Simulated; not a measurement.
# How fast states decay through Ca2AlInI6

A new crystal, Ca2AlInI6: structure, gap and complex bands. It is built by putting Al for part of the In in the CaInI3 structure of space group Cmcm, with the volume rescaled by atomic radii. The parent structure comes from the Materials Project.

Method: PBE DFT, plane waves, PAW files, in the first sound run; inputs show where later runs differ.

The structure was built from a prototype and need not be the compound's stable phase.

## 1. The structure

It takes space group Amm2 (No. 38, orthorhombic). The conventional cell has a = 11.630 Å, b = 4.581 Å, c = 15.011 Å, α = 90.00°, β = 90.00°, γ = 90.00°. Nearest to Ca lie 6 I at 3.15 Å. Nearest to In lie 6 I at 3.45 to 3.63 Å. Nearest to Al lie 2 I at 3.45 Å. I has 2 Ca at 3.15 Å and 2 In at 3.63 Å nearest. Nearest to I lie 2 Ca at 3.15 Å. I has 2 Ca at 3.15 Å and 2 In at 3.45 Å nearest. It derives from CaInI3. Al for part of the In in the CaInI3 structure of space group Cmcm. Farther neighbours and most contacts between anions are not listed.

Coordinates:

```cif
data_structure
_symmetry_space_group_name_H-M 'P 1'
_symmetry_Int_Tables_number 1
_cell_length_a 7.8472
_cell_length_b 7.8472
_cell_length_c 11.6302
_cell_angle_alpha 90.000
_cell_angle_beta 90.000
_cell_angle_gamma 146.058
_cell_volume 399.88
loop_
_atom_site_label
_atom_site_type_symbol
_atom_site_fract_x
_atom_site_fract_y
_atom_site_fract_z
_atom_site_occupancy
Ca1 Ca 0.00000 0.00000 0.00000 1
Ca2 Ca 0.00000 0.00000 0.50000 1
In3 In 0.24832 0.75168 0.25000 1
Al4 Al 0.75168 0.24832 0.75000 1
I5 I 0.63722 0.36278 0.05536 1
I6 I 0.36278 0.63722 0.94464 1
I7 I 0.36278 0.63722 0.55536 1
I8 I 0.63722 0.36278 0.44464 1
I9 I 0.92000 0.08000 0.25000 1
I10 I 0.08000 0.92000 0.75000 1
```

## 2. Cell and atoms at rest

The substituted atoms don't fit the parent's cell, so cell and atoms relax together. A small smearing keeps the run stable in case the gap closes on the way.

Contents of input.yaml:

```yaml
crystal:
  lattice:
    - [2.2905343672, -7.5054695849, 0.0]
    - [2.2905343672, 7.5054695849, 0.0]
    - [0.0, 0.0, 11.6302035293]
  atoms:
    - { symbol: Ca, position: [0.0, 0.0, 0.0] }
    - { symbol: Ca, position: [0.0, 0.0, 0.5] }
    - { symbol: In, position: [0.248316, 0.751684, 0.25] }
    - { symbol: Al, position: [0.751684, 0.248316, 0.75] }
    - { symbol: I, position: [0.637222, 0.362778, 0.055355] }
    - { symbol: I, position: [0.362778, 0.637222, 0.944645] }
    - { symbol: I, position: [0.362778, 0.637222, 0.555355] }
    - { symbol: I, position: [0.637222, 0.362778, 0.444645] }
    - { symbol: I, position: [0.919997, 0.080003, 0.25] }
    - { symbol: I, position: [0.080003, 0.919997, 0.75] }
kpoints:
  mp_grid: { grid: [6, 6, 2] }
scf:
  occupations: { method: gaussian, width: 0.03 }
hamiltonian:
  xc: pbe
output:
  forces: true
  stress: true
relax:
  f_tol: 0.02
  max_steps: 60
  cell: {}
```

On the command line:

```console
$ dft run input.yaml --threads 2 --pin off --max-ram 4096MiB --backend cpu --events-out ev --progress --plain --runs-dir out
```

Numbers of over 12 decimals in the logs are rounded to 6 here.

The log of the run:

```text
Engine: dft, aarch64-unknown-linux-gnu
Pseudopotentials: kind: paw
Pseudopotential: Ca, paw, valence charge 10, recommended cutoff 420 eV (normal), Ca.paw
Pseudopotential: In, paw, valence charge 13, recommended cutoff 420 eV (normal), In.paw
Pseudopotential: Al, paw, valence charge 3, recommended cutoff 420 eV (normal), Al.paw
Pseudopotential: I, paw, valence charge 17, recommended cutoff 420 eV (normal), I.paw
Functional definition: PBE
  parameter kappa = 0.804
  parameter beta = 0.066725
  exchange = pbe_x(kappa = kappa, mu = beta*pi^2/3)
  correlation = pbe_c(beta = beta)
Crystal: 10 atoms, lattice volume = 399.882 Å³
Basis set: ecut = 420 eV, 7793 PW (Γ), exchange–correlation on 108×108×160 points (8 copies of the dense FFT grid, shifted against one another)
Bands: 83, of which v1, the nominal top of the filled ones, is band 69 counted from 1 (68 counted from 0)
Symmetry: 4 space group operations
Space group: Amm2 (ITA 38), of the structure as read, at distance tolerance 7.4e-5 Å
k-points: 26 of 72 (time reversal used)
Non-local potential: Ca, projectors of the file, l = 0: 3, l = 1: 2, l = 2: 2
Non-local potential: In, projectors of the file, l = 0: 2, l = 1: 2, l = 2: 2, l = 3: 2
Non-local potential: Al, projectors of the file, l = 0: 2, l = 1: 2, l = 2: 1
Non-local potential: I, projectors of the file, l = 0: 2, l = 1: 2, l = 2: 2, l = 3: 2
PAW form: soft (Blöchl's): semilocal exchange-correlation on the pseudo side does not see the compensation charge
PAW one-centre angular grid: Ca, 110 points (default); XC on 64 Gauss nodes
PAW one-centre angular grid: In, 590 points (default); XC on 64 Gauss nodes
PAW one-centre angular grid: Al, 110 points (default); XC on 64 Gauss nodes
PAW one-centre angular grid: I, 590 points (default); XC on 64 Gauss nodes
Initial density: superposition of atomic densities (neutral atoms: chi_scale 0, normalization atom), corrected by the library's trained network
Initial wavefunctions: pseudopotential atomic-orbital guess
Functional: x = pbe(κ = 0.804, μ = 0.219515), c = pbe(β = 0.066725)
SCF iter   1: F=—  HF=-54856.944673 eV  |F-HF|=—  |Δ(HF+E_count)|=         —  Δρ=1.43e-3  dr2=4.18e-2  ethr=1.77e-3  ⟨swp⟩=12.1  Hψ=11659  notcnv=0  defer=8
preconditioner: auto → Resta (q_TF=auto, 2.285 Å⁻¹)  ε∞=3.3  [insulator: Δε(μ)=2.676 eV  Ē_g=9.575 eV  σ=0.030 eV  W_gap=1.00  n_scr=80 (ndim 8)  ℏωp=14.6 eV  f_vac=0.048  D(μ)=0.00/eV (n_scr^D=0)  ε∞_Penn≈3.3]
SCF iter   2: F=—  HF=-54856.936385 eV  |F-HF|=—  |Δ(HF+E_count)|=   8.29e-3  Δρ=7.85e-4  dr2=9.09e-3  ethr=3.03e-5  ⟨swp⟩=4.0  Hψ=4629  notcnv=0  defer=196
SCF iter   3: F=—  HF=-54856.934503 eV  |F-HF|=—  |Δ(HF+E_count)|=   1.88e-3  Δρ=3.23e-4  dr2=1.12e-3  ethr=6.59e-6  ⟨swp⟩=2.5  Hψ=2620  notcnv=0  defer=196
SCF iter   4: F=—  HF=-54856.934409 eV  |F-HF|=—  |Δ(HF+E_count)|=   9.37e-5  Δρ=1.36e-4  dr2=1.39e-4  ethr=8.11e-7  ⟨swp⟩=2.0  Hψ=2473  notcnv=0  defer=196
SCF iter   5: F=—  HF=-54856.934456 eV  |F-HF|=—  |Δ(HF+E_count)|=   4.68e-5  Δρ=3.64e-5  dr2=7.48e-6  ethr=1.01e-7  ⟨swp⟩=2.8  Hψ=3775  notcnv=0  defer=196
SCF iter   6: F=—  HF=-54856.934501 eV  |F-HF|=—  |Δ(HF+E_count)|=   4.46e-5  Δρ=1.27e-5  dr2=1.01e-6  ethr=5.42e-9  ⟨swp⟩=3.0  Hψ=4373  notcnv=0  defer=198
SCF iter   7: F=-54856.934501 eV  HF=-54856.934501 eV  |F-HF|=3.92e-8  |Δ(HF+E_count)|=   7.54e-7  Δρ=3.91e-6  dr2=9.67e-8  ethr=7.25e-11  ⟨swp⟩=4.0  Hψ=9561  notcnv=0
SCF 1 converged in 7 iterations: F = -54856.934501 eV  dr2 = 9.67e-8
  greatest PAW one-centre occupation: 0.999 electrons in one spin orbital (limit 2), on the I atom at site 7 (counted from 0), in its partial waves of l = 2
relax step   1: F+E_penalty+E_count = -54856.93450144 eV  Δ(F+E_penalty+E_count) = +0.000e0 eV  max|allowed force component| = 2.442e-1 eV/Å  Δτ_max = 0.0000 Å  P = -0.057 GPa  Ω = 399.882 Å³  (7 SCF iters, dr2 threshold 1.00e-7 eV, accepted)
Crystal: 10 atoms, lattice volume = 398.935 Å³
Basis set: ecut = 420 eV, 7785 PW (Γ), exchange–correlation on 108×108×160 points (8 copies of the dense FFT grid, shifted against one another)
Initial density: handed on by an earlier stage of this run
Initial wavefunctions: those handed on with the density
iter 1 solved again at ethr=2.64e-5 eV; its pass at ethr=3.10e-3 eV (dr2=3.64e-2 eV) is discarded
SCF iter   1: F=—  HF=-54856.986642 eV  |F-HF|=—  |Δ(HF+E_count)|=         —  Δρ=2.70e-3  dr2=3.99e-2  ethr=2.64e-5  ⟨swp⟩=3.2  Hψ=11147  notcnv=0
preconditioner: auto → Resta (q_TF=auto, 2.286 Å⁻¹)  ε∞=3.3  [insulator: Δε(μ)=2.694 eV  Ē_g=9.552 eV  σ=0.030 eV  W_gap=1.00  n_scr=80 (ndim 8)  ℏωp=14.6 eV  f_vac=0.047  D(μ)=0.00/eV (n_scr^D=0)  ε∞_Penn≈3.3]
SCF iter   2: F=—  HF=-54856.975997 eV  |F-HF|=—  |Δ(HF+E_count)|=   1.06e-2  Δρ=1.14e-3  dr2=4.56e-3  ethr=2.64e-5  ⟨swp⟩=2.9  Hψ=3600  notcnv=0
SCF iter   3: F=—  HF=-54856.975031 eV  |F-HF|=—  |Δ(HF+E_count)|=   9.66e-4  Δρ=3.16e-4  dr2=3.82e-4  ethr=3.31e-6  ⟨swp⟩=2.0  Hψ=3094  notcnv=0
SCF iter   4: F=—  HF=-54856.975093 eV  |F-HF|=—  |Δ(HF+E_count)|=   6.16e-5  Δρ=6.06e-5  dr2=2.30e-5  ethr=2.77e-7  ⟨swp⟩=2.0  Hψ=3055  notcnv=0
SCF iter   5: F=—  HF=-54856.975100 eV  |F-HF|=—  |Δ(HF+E_count)|=   6.93e-6  Δρ=2.15e-5  dr2=2.19e-6  ethr=1.67e-8  ⟨swp⟩=2.0  Hψ=3822  notcnv=0
SCF iter   6: F=-54856.975101 eV  HF=-54856.975101 eV  |F-HF|=1.50e-7  |Δ(HF+E_count)|=   1.34e-6  Δρ=5.26e-6  dr2=1.64e-7  ethr=7.25e-10  ⟨swp⟩=5.0  Hψ=6949  notcnv=0
SCF 2 converged in 6 iterations: F = -54856.975101 eV  dr2 = 1.64e-7
relax step   2: F+E_penalty+E_count = -54856.97510139 eV  Δ(F+E_penalty+E_count) = -4.060e-2 eV  max|allowed force component| = 1.604e-1 eV/Å  Δτ_max = 0.0816 Å  P = -0.114 GPa  Ω = 398.935 Å³  energy of the carried Pulay correction = +8.305e-5 eV  (6 SCF iters, dr2 threshold 1.00e-6 eV, accepted)
Crystal: 10 atoms, lattice volume = 397.318 Å³
Basis set: ecut = 420 eV, 7765 PW (Γ), exchange–correlation on 108×108×160 points (8 copies of the dense FFT grid, shifted against one another)
iter 1 solved again at ethr=1.65e-5 eV; its pass at ethr=3.10e-3 eV (dr2=2.27e-2 eV) is discarded
SCF iter   1: F=—  HF=-54856.999274 eV  |F-HF|=—  |Δ(HF+E_count)|=         —  Δρ=2.08e-3  dr2=2.51e-2  ethr=1.65e-5  ⟨swp⟩=3.4  Hψ=11651  notcnv=0
preconditioner: auto → Resta (q_TF=auto, 2.287 Å⁻¹)  ε∞=3.3  [insulator: Δε(μ)=2.683 eV  Ē_g=9.570 eV  σ=0.030 eV  W_gap=1.00  n_scr=80 (ndim 8)  ℏωp=14.7 eV  f_vac=0.049  D(μ)=0.00/eV (n_scr^D=0)  ε∞_Penn≈3.3]
SCF iter   2: F=—  HF=-54856.992926 eV  |F-HF|=—  |Δ(HF+E_count)|=   6.35e-3  Δρ=9.64e-4  dr2=4.16e-3  ethr=1.65e-5  ⟨swp⟩=2.2  Hψ=3455  notcnv=0
SCF iter   3: F=—  HF=-54856.992055 eV  |F-HF|=—  |Δ(HF+E_count)|=   8.70e-4  Δρ=2.37e-4  dr2=3.11e-4  ethr=3.01e-6  ⟨swp⟩=2.0  Hψ=2709  notcnv=0
SCF iter   4: F=—  HF=-54856.992129 eV  |F-HF|=—  |Δ(HF+E_count)|=   7.32e-5  Δρ=6.24e-5  dr2=2.41e-5  ethr=2.26e-7  ⟨swp⟩=2.0  Hψ=3126  notcnv=0
SCF iter   5: F=—  HF=-54856.992137 eV  |F-HF|=—  |Δ(HF+E_count)|=   8.20e-6  Δρ=1.99e-5  dr2=2.01e-6  ethr=1.75e-8  ⟨swp⟩=2.0  Hψ=3952  notcnv=0
SCF iter   6: F=-54856.992138 eV  HF=-54856.992138 eV  |F-HF|=1.62e-7  |Δ(HF+E_count)|=   1.13e-6  Δρ=5.19e-6  dr2=1.46e-7  ethr=7.25e-10  ⟨swp⟩=5.0  Hψ=6997  notcnv=0
SCF 3 converged in 6 iterations: F = -54856.992138 eV  dr2 = 1.46e-7
  greatest PAW one-centre occupation: 0.999 electrons in one spin orbital (limit 2), on the I atom at site 9 (counted from 0), in its partial waves of l = 2
relax step   3: F+E_penalty+E_count = -54856.99213817 eV  Δ(F+E_penalty+E_count) = -1.704e-2 eV  max|allowed force component| = 6.713e-2 eV/Å  Δτ_max = 0.0891 Å  P = -0.008 GPa  Ω = 397.318 Å³  energy of the carried Pulay correction = +2.253e-4 eV  (6 SCF iters, dr2 threshold 1.00e-6 eV, accepted)
[...]
relax step   4: F+E_penalty+E_count = -54856.99635171 eV  Δ(F+E_penalty+E_count) = -4.214e-3 eV  max|allowed force component| = 3.731e-2 eV/Å  Δτ_max = 0.0298 Å  P = +0.021 GPa  Ω = 397.896 Å³  energy of the carried Pulay correction = +1.743e-4 eV  (5 SCF iters, dr2 threshold 2.82e-7 eV, accepted)
[...]
relax step   5: F+E_penalty+E_count = -54857.00036232 eV  Δ(F+E_penalty+E_count) = -4.011e-3 eV  max|allowed force component| = 1.310e-2 eV/Å  Δτ_max = 0.0733 Å  P = +0.025 GPa  Ω = 400.058 Å³  energy of the carried Pulay correction = -1.542e-5 eV  (6 SCF iters, dr2 threshold 8.70e-8 eV, accepted)
[...]
relax step   6: F+E_penalty+E_count = -54857.00046619 eV  Δ(F+E_penalty+E_count) = -1.039e-4 eV  max|allowed force component| = 2.420e-2 eV/Å  Δτ_max = 0.0346 Å  P = -0.040 GPa  Ω = 402.095 Å³  energy of the carried Pulay correction = -1.933e-4 eV  (7 SCF iters, dr2 threshold 6.45e-9 eV, accepted)
[...]
relax step   7: F+E_penalty+E_count = -54857.00086198 eV  Δ(F+E_penalty+E_count) = -3.958e-4 eV  max|allowed force component| = 8.766e-3 eV/Å  Δτ_max = 0.0235 Å  P = -0.005 GPa  Ω = 401.409 Å³  energy of the carried Pulay correction = -1.335e-4 eV  (6 SCF iters, dr2 threshold 3.66e-8 eV, accepted)
Initial wavefunctions: pseudopotential atomic-orbital guess (no wavefunctions were taken with the density)
iter 1 solved again at ethr=1.05e-6 eV; its pass at ethr=3.10e-3 eV (dr2=1.45e-3 eV) is discarded
SCF iter   1: F=—  HF=-54856.994606 eV  |F-HF|=—  |Δ(HF+E_count)|=         —  Δρ=2.05e-4  dr2=4.23e-6  ethr=1.05e-6  ⟨swp⟩=3.5  Hψ=16790  notcnv=0
eigensolver tolerance schedule: the retry pair's looser diagonalisation over-reported the residual by 342.36 of it (diagonalisation noise at 0.13 of the residual, at the tolerance the schedule requests for it); recorded, not acted on — ethr = c·dr2/N_el stays at c = 1.0e-1
preconditioner: auto → Resta (q_TF=auto, 2.284 Å⁻¹)  ε∞=3.3  [insulator: Δε(μ)=2.730 eV  Ē_g=9.592 eV  σ=0.030 eV  W_gap=1.00  n_scr=80 (ndim 8)  ℏωp=14.6 eV  f_vac=0.055  D(μ)=0.00/eV (n_scr^D=0)  ε∞_Penn≈3.3]
SCF iter   2: F=—  HF=-54856.999387 eV  |F-HF|=—  |Δ(HF+E_count)|=   4.78e-3  Δρ=1.03e-4  dr2=9.54e-7  ethr=3.06e-9  ⟨swp⟩=3.8  Hψ=4784  notcnv=0
SCF iter   3: F=—  HF=-54857.000950 eV  |F-HF|=—  |Δ(HF+E_count)|=   1.56e-3  Δρ=1.57e-5  dr2=3.92e-8  ethr=6.91e-10  ⟨swp⟩=2.0  Hψ=2834  notcnv=0
SCF iter   4: F=—  HF=-54857.000986 eV  |F-HF|=—  |Δ(HF+E_count)|=   3.62e-5  Δρ=1.30e-6  dr2=2.73e-9  ethr=2.84e-11  ⟨swp⟩=2.0  Hψ=3952  notcnv=0
SCF iter   5: F=—  HF=-54857.000987 eV  |F-HF|=—  |Δ(HF+E_count)|=   1.77e-7  Δρ=3.03e-7  dr2=6.46e-10  ethr=1.98e-12  ⟨swp⟩=2.0  Hψ=2834  notcnv=0
SCF iter   6: F=-54857.000987 eV  HF=-54857.000987 eV  |F-HF|=8.73e-11  |Δ(HF+E_count)|=   3.06e-9  Δρ=9.56e-8  dr2=8.14e-11  ethr=1.00e-12  ⟨swp⟩=3.0  Hψ=7850  notcnv=0
SCF 8 converged in 6 iterations: F = -54857.000987 eV  dr2 = 8.14e-11
relax step   8: F+E_penalty+E_count = -54857.00098653 eV  Δ(F+E_penalty+E_count) = -1.246e-4 eV  max|allowed force component| = 8.773e-3 eV/Å  Δτ_max = 0.0000 Å  P = -0.005 GPa  Ω = 401.409 Å³  stress off target by 7.49e-3 GPa  SCF on the basis re-selected at this cell (its energy is not comparable with the rows above)  (6 SCF iters)
basis re-selected at this cell: Δ(F+E_penalty+E_count) = -1.246e-4 eV, ΔP = +0.000 GPa vs the last step (what re-selecting the basis moved, of the pressure what is left beyond the Pulay correction that the steps carried, after the strain that the cell walked since its last selection, with what the two solves' SCF thresholds leave and, on support functions, any second-order correction that the steps lacked; it is no m [...]
SCF converged after 6 iterations
Free energy (F): -54857.000987 eV
Harris-Foulkes:  -54857.000987 eV  (|F-HF|=8.73e-11)
Internal energy: -54857.000987 eV  (E = F + TS)
E sigma→0 (E₀):  -54857.000987 eV
Fermi energy:    5.855509 eV
--- Per-component energies (eV) ---
  E_band       = -2789.977296
  E_kinetic    = 1939.549824
  E_local      = -16065.069148  (includes V_loc(G=0)·N_el)
  E_nonlocal   = -37.810131
  E_hartree    = 7769.896255
  E_xc         = -1294.456243
  E_vxc        = -1236.660306  (∫ρ·V_xc dr)
  E_paw        = -35232.441963  (= ΣΔE_a)
  E_vpaw       = -2929.780784  (= ΣTr[D̂ρ^β])
  E_aug_tail   = -0.000033  (compensation charges beyond the density's cutoff)
  E_ewald      = -11936.669548
  E_smearing   = -0.000000  (= −TS)
  E_closure    = -0.000000  (closes the sum)
  Σ components = -54857.000987   (vs F -54857.000987, Δ=0.00e0)
--- Forces (eV/Å), atoms counted from 1 ---
  atom   1  Ca     0.00000000    -0.00552865    -0.00682684
  atom   2  Ca     0.00000000    -0.00552865     0.00682684
  atom   3  In     0.00000000     0.00877326     0.00000000
  atom   4  Al     0.00000000     0.00602477     0.00000000
  atom   5  I     -0.00000000     0.00037276     0.00486412
  atom   6  I     -0.00000000    -0.00318255     0.00057797
  atom   7  I     -0.00000000    -0.00318255    -0.00057797
  atom   8  I     -0.00000000     0.00037276    -0.00486412
  atom   9  I      0.00000000    -0.00154237     0.00000000
  atom  10  I      0.00000000     0.00342194     0.00000000
  max |Σ_I F_I| component: 7.18e-7 eV/Å
--- Stress (GPa, compression-positive) ---
       -0.000916       0.000000       0.000000
        0.000000      -0.005357       0.000000
        0.000000       0.000000      -0.007491
  P = ⅓ Tr σ = -0.0046 GPa (-0.046 kbar)
--- Relaxed structure (7 steps of the walk, 7 accepted, 1 SCFs on fresh bases) ---
  F+E_penalty+E_count = -54857.00098653 eV   max|allowed force component| = 8.773e-3 eV/Å   (the final SCF, on the basis selected at the relaxed cell)
  cell:  # Å, volume = 401.4092 Å³
    - [2.280188, -7.559277, 0.0]
    - [2.280188, 7.559277, 0.0]
    - [0.0, 0.0, 11.644113]
  atoms:
    - { symbol: Ca, position: [-0.00163954, 0.00163954, -0.00250297] }
    - { symbol: Ca, position: [-0.00163954, 0.00163954, 0.502503] }
    - { symbol: In, position: [0.259350, 0.740650, 0.25] }
    - { symbol: Al, position: [0.732224, 0.267776, 0.750000] }
    - { symbol: I, position: [0.637656, 0.362344, 0.048009] }
    - { symbol: I, position: [0.362753, 0.637247, 0.939692] }
    - { symbol: I, position: [0.362753, 0.637247, 0.560308] }
    - { symbol: I, position: [0.637656, 0.362344, 0.451991] }
    - { symbol: I, position: [0.926024, 0.073976, 0.25] }
    - { symbol: I, position: [0.084863, 0.915137, 0.750000] }
```

Elapsed: 4.7 min, on 2 threads of Arm Neoverse V2, shared host; peak memory 1.1 GiB; 9.2 min of CPU time.

Step by step:

```
step  energy less that of the first step (eV)  largest force component (eV/Å)  pressure (GPa)  volume (Å³)
   1                                   0.0000                          0.2442           -0.06       399.88
   2                                  -0.0406                          0.1604           -0.11       398.94
   3                                  -0.0576                          0.0671           -0.01       397.32
   4                                  -0.0619                          0.0373            0.02       397.90
   5                                  -0.0659                          0.0131            0.03       400.06
   6                                  -0.0660                          0.0242           -0.04       402.10
   7                                  -0.0664                          0.0088            0.00       401.41
  8*                                  -0.0665                          0.0088            0.00       401.41
```

Relaxation steps marked * repeat the geometry before them on a plane-wave basis chosen anew for their cell, so energy and pressure can jump there.

Forces are held to the 4 operations that the run works with; a distortion that breaks them can't arise in this run.

```
conventional cell, symmetrised  before   after  change
                         a (Å)  11.630  11.644  +0.1 %
                         b (Å)   4.581   4.560  -0.5 %
                         c (Å)  15.011  15.119  +0.7 %
              volume (Å³/atom)   39.99   40.14  +0.4 %
```

The atoms that moved most (Å, as changes of fractional coordinates times the final cell):

```
atom     dx      dy      dz  length
 Al4  0.000   0.294   0.000   0.294
 In3  0.000  -0.167   0.000   0.167
  I9  0.000  -0.091   0.000   0.091
  I5  0.000  -0.007  -0.086   0.086
  I8  0.000  -0.007   0.086   0.086
 I10  0.000  -0.073   0.000   0.073
  I7  0.000   0.000   0.058   0.058
  I6  0.000   0.000  -0.058   0.058
```

Final coordinates:

```cif
data_structure
_symmetry_space_group_name_H-M 'P 1'
_symmetry_Int_Tables_number 1
_cell_length_a 7.8957
_cell_length_b 7.8957
_cell_length_c 11.6441
_cell_angle_alpha 90.000
_cell_angle_beta 90.000
_cell_angle_gamma 146.429
_cell_volume 401.41
loop_
_atom_site_label
_atom_site_type_symbol
_atom_site_fract_x
_atom_site_fract_y
_atom_site_fract_z
_atom_site_occupancy
Ca1 Ca 0.99836 0.00164 0.99750 1
Ca2 Ca 0.99836 0.00164 0.50250 1
In3 In 0.25935 0.74065 0.25000 1
Al4 Al 0.73222 0.26778 0.75000 1
I5 I 0.63766 0.36234 0.04801 1
I6 I 0.36275 0.63725 0.93969 1
I7 I 0.36275 0.63725 0.56031 1
I8 I 0.63766 0.36234 0.45199 1
I9 I 0.92602 0.07398 0.25000 1
I10 I 0.08486 0.91514 0.75000 1
```

Numbers from this step:

```
free energy  : -54857.0010 eV
Fermi energy : 5.856 eV
pressure     : -0.004588 GPa
```

The largest force component on a free atom ends at 0.0088 eV/Å.

(Continued in part 2 of 3.)

[Logs are printed without paths, hosts, clocks, repeated set-up lines and the standing remarks that a program may print on its own settings, such as how far it seeks lower states.]

[Hosts, paths, dates, database ids (printed as entryN), source tags and the programs' standing remarks are cut or masked in the printed files.]

[New means built here by substitution; the compound itself may be known and measured.]
